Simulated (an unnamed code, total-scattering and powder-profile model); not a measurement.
**Local structure from G(r)**

The sample is crystalline ZnGaGeH. G(r) = 4πr[ρ(r) − ρ₀] is calculated in real space: each pair gives a Gaussian of variance (Ui + Uj)(1 − δ₂/r² + Qbroad²r²) and weight bi bj/⟨b⟩², damped by exp(−(Qdamp r)²/2) and cut at Qmax. Settings: X-ray weights (bi = Z) (H as D), Uiso Ge 0.0032, Ga 0.003, Zn 0.0031, H 0.0063 Å², Qmax 27 Å⁻¹, Qdamp 0.03 Å⁻¹, Qbroad 0.017 Å⁻¹, δ₂ 2 Å², r up to 22.0 Å, spherical particle of diameter 20 Å.

```text
 1.00  -0.78   1.20  -0.87   1.40  -0.87   1.60  -0.76
 1.80  -0.95   2.00  -1.15   2.20  -1.47   2.40  -1.58
 2.60   7.39   2.80  -1.80   3.00  -1.74   3.20  -0.74
 3.40   0.05   3.60   1.01   3.80  -1.28   4.00   4.39
 4.20  -2.06   4.40  -2.01   4.60   2.43   4.80   0.57
 5.00  -2.02   5.20   0.91   5.40  -0.92   5.60  -2.41
 5.80  -2.38   6.00  -0.34   6.20   2.97   6.40  -0.05
 6.60   4.96   6.80   2.05   7.00  -1.75   7.20   0.27
 7.40  -1.70   7.60  -2.22   7.80  -0.31   8.00   0.07
 8.20  -1.48   8.40  -0.09   8.60   2.69   8.80   0.82
 9.00  -1.83   9.20   1.02   9.40   0.66   9.60  -0.15
 9.80  -1.56  10.00   0.76  10.20  -0.59  10.40   1.76
10.60  -0.75  10.80  -0.85  11.00  -0.18  11.20   0.44
11.40  -1.22  11.60   0.17  11.80   1.62  12.00  -0.73
12.20  -0.14  12.40   0.96  12.60  -0.67  12.80   0.19
13.00   1.48  13.20  -0.56  13.40  -0.62  13.60  -0.20
13.80  -0.52  14.00  -0.39  14.20   0.50  14.40  -0.23
14.60   0.04  14.80   0.42  15.00  -0.31  15.20   0.87
15.40  -0.32  15.60  -0.13  15.80  -0.03  16.00  -0.10
16.20   0.03  16.40  -0.16  16.60   0.18  16.80  -0.07
17.00  -0.05  17.20   0.06  17.40  -0.10  17.60   0.09
17.80   0.00  18.00   0.09  18.20   0.00  18.40  -0.03
18.60  -0.07  18.80   0.04  19.00   0.02  19.20   0.01
19.40   0.01  19.60   0.01  19.80  -0.01  20.00  -0.02
20.20  -0.02  20.40  -0.00  20.60   0.01  20.80   0.02
21.00   0.01  21.20  -0.01  21.40  -0.02  21.60  -0.01
21.80  -0.00  22.00   0.01
```
(pairs of r in Å and G in Å⁻²)

Q: Which pairs make the first peaks, at what distances and how many?

| maximum (Å) | G (Å⁻²) | heaviest pairs near it |
| --- | --- | --- |
| 2.58 | 7.7 | Ge–Ga 2.567 Å, 3 per Ge on average; Ge–Zn 2.600 Å, 3 per Ge on average |
| 3.32 | 1.4 | Ga–Zn 3.316 Å, 3 per Ga on average |
| 3.62 | 1.1 | Ga–Zn 3.616 Å, 3 per Ga on average |
| 3.96 | 5.1 | Ge–Ge 3.962 Å, 6 per Ge on average; Ga–Ga 3.962 Å, 6 per Ga on average; Zn–Zn 3.962 Å, 6 per Zn on average |

Weights bi bj/⟨b⟩² an atom pair: Ge–Ge 1.85, Ge–Ga 1.80, Ge–Zn 1.74, Ge–H 0.06, Ga–Ga 1.74, Ga–Zn 1.68, Ga–H 0.06, Zn–Zn 1.63, Zn–H 0.05, H–H 0.00.

Further pairs under 3.3 Å, not among the heaviest above: Ga–H 1.624 Å, 1 per Ga; Zn–H 2.572 Å, 3 per Zn.

Some elements scatter nearly alike (Ge and Ga; Ge and Zn; Ga and Zn), so their split among the neighbours comes from the model, not from G(r).

Below the shortest distance G follows −4πρ₀r with ρ₀ = 0.0566 Å⁻³, a slope of -0.711 Å⁻³, scaled by the particle's shape factor. The cut at Qmax adds ripples of period 2π/Qmax = 0.23 Å.

The structure:

Cell: a = 3.9621 Å, b = 3.9621 Å, c = 5.2002 Å, α = 90.00°, β = 90.00°, γ = 120.00°. All sites:

| atom | x | y | z |
| --- | --- | --- | --- |
| Ge | 2/3 | 1/3 | 0.3451 |
| Ga | 0 | 0 | 0.5691 |
| Zn | 1/3 | 2/3 | 0.1075 |
| H | 0 | 0 | 0.8814 |

A made-up structure: cell and coordinates come from a PBE relaxation of a made-up starting structure.

Measured cost: 25 s on 4 threads of Intel Xeon Platinum 8375C at 2.90GHz (Ice Lake), shared host (unnamed code, cell relaxation, PBE, ZnGaGeH, 4 atoms, k-mesh 8×8×6, cutoff 420 eV).

[Logs are printed without paths, hosts, clocks, repeated set-up lines and the standing remarks that a program may print on its own settings, such as how far it seeks lower states.]

[A formula made up here can match a known compound.]
